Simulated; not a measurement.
Computed results, one entry a study.

```cif
data_gaascl2
_symmetry_space_group_name_H-M 'P 1'
_symmetry_Int_Tables_number 1
_cell_length_a 4.0556
_cell_length_b 4.0556
_cell_length_c 56.2546
_cell_angle_alpha 90.000
_cell_angle_beta 90.000
_cell_angle_gamma 120.000
_cell_volume 801.30
loop_
_atom_site_label
_atom_site_type_symbol
_atom_site_fract_x
_atom_site_fract_y
_atom_site_fract_z
_atom_site_occupancy
Cl1 Cl 0.66667 0.33333 0.38752 1
As2 As 0.66667 0.33333 0.42612 1
Ga3 Ga 0.33333 0.66667 0.43908 1
Cl4 Cl 0.33333 0.66667 0.47710 1
Cl5 Cl 0.66667 0.33333 0.52288 1
As6 As 0.66667 0.33333 0.56146 1
Ga7 Ga 0.33333 0.66667 0.57448 1
Cl8 Cl 0.33333 0.66667 0.61248 1
_calc_subject 'The Cl-GaAs-Cl chair bilayer (AA) between two gates'
_calc_method 'plane-wave DFT, PBEsol-D3(BJ), built-in PAW (and 1 further level or step)'
_calc_program 'unnamed code'
_calc_settings_of_one_run 'cutoff 420 eV, 24×24×1 k-mesh, Fermi-Dirac occupations, smearing width 0.05 eV, 2 layers, stack Cl-GaAs-Cl chair bilayer (AA), gates two, opposite, displacement field 0, PAW set soft 2, distance from the layer to a gate 5 Å'
_calc_cost '9 runs, 22 min in all on 4 threads of Arm Neoverse V1, shared host (the runs of this entry)'
_calc_notes 'The program’s warnings: xc potential rough in thin density. Spin-orbit coupling is left out.'
_calc_gap_with_uncharged_gates '0.144 eV'
_calc_electrostatic_distance_between_the_gates '10.5 Å'
_calc_geometric_distance_between_the_gates '22.7 Å'
_calc_gap_at_5p43_v_nm 'none'
```

[Logs are printed without paths, hosts, clocks, repeated set-up lines and the standing remarks that a program may print on its own settings, such as how far it seeks lower states.]

[Hosts, paths, dates, database ids (printed as entryN), source tags and the programs' standing remarks are cut or masked in the printed files.]

[Maps of the electrostatic potential energy from the program leave out the sawtooth potential of an applied field or a dipole correction, so their vacuum need not be flat; planar profiles and work functions include it.]
